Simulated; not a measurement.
Computed results, one entry a study.

```xyz
5
Lattice="5.458 0.000 0.000 0.000 5.458 0.000 0.000 0.000 5.458" Properties=species:S:1:pos:R:3 pbc="T T T" subject="Lattice dynamics of SrPbSe3 (model cell, started as cubic perovskite with Pb in the octahedra)" method="DFT PBE, scalar-relativistic, plane waves, PAW; PAW set soft_1" program="unnamed code" settings_of_one_run="cutoff 420 eV, 8×8×8 k-mesh, 2×2×2 q-mesh, Methfessel-Paxton occupations, smearing width 0.2 eV, PAW set soft 1" cost="4 runs, 14 min in all on 4 threads of Arm Neoverse V1, shared host (the runs of this entry)" notes="The structure was built from a prototype and need not be the compound’s stable phase. The program’s warnings: eigensolver not converged and vibrations at or below zero. With no gap, or one that is small against the smearing, the frequencies hang on the k mesh and the smearing, most of all near Kohn anomalies. Spin-orbit coupling is left out, which can matter for the heavy elements here. A phonon run warned that its eigensolver left some bands unconverged in a pass. The starting cell was built on a prototype and not taken from a measurement, so the phase need not exist. These are harmonic frequencies at zero temperature: anharmonic shifts, linewidths and thermal expansion are left out." space_group_after_relaxation_within_0p01_a="Pm-3m" volume_per_atom="32.5 Å³" electronic_character="no gap on this mesh" highest_optical_mode_at_the_zone_centre_no_lo_to_term="193 cm⁻¹" lowest_optical_zone_centre_mode="-81.1 cm⁻¹" lowest_mode_on_the_q_mesh_acoustic_modes_at_gamma_apart="-90.1 cm⁻¹" highest_frequency_on_the_path_or_at_a_solved_wavevector="198 cm⁻¹" imaginary_modes_on_the_2x2x2_q_mesh="yes"
Sr    0.000    0.000    0.000
Pb    2.729    2.729    2.729
Se    2.729    2.729    0.000
Se    2.729    0.000    2.729
Se    0.000    2.729    2.729
```

[Logs are printed without paths, hosts, clocks, repeated set-up lines and the standing remarks that a program may print on its own settings, such as how far it seeks lower states.]

[Hosts, paths, dates, database ids (printed as entryN), source tags and the programs' standing remarks are cut or masked in the printed files.]
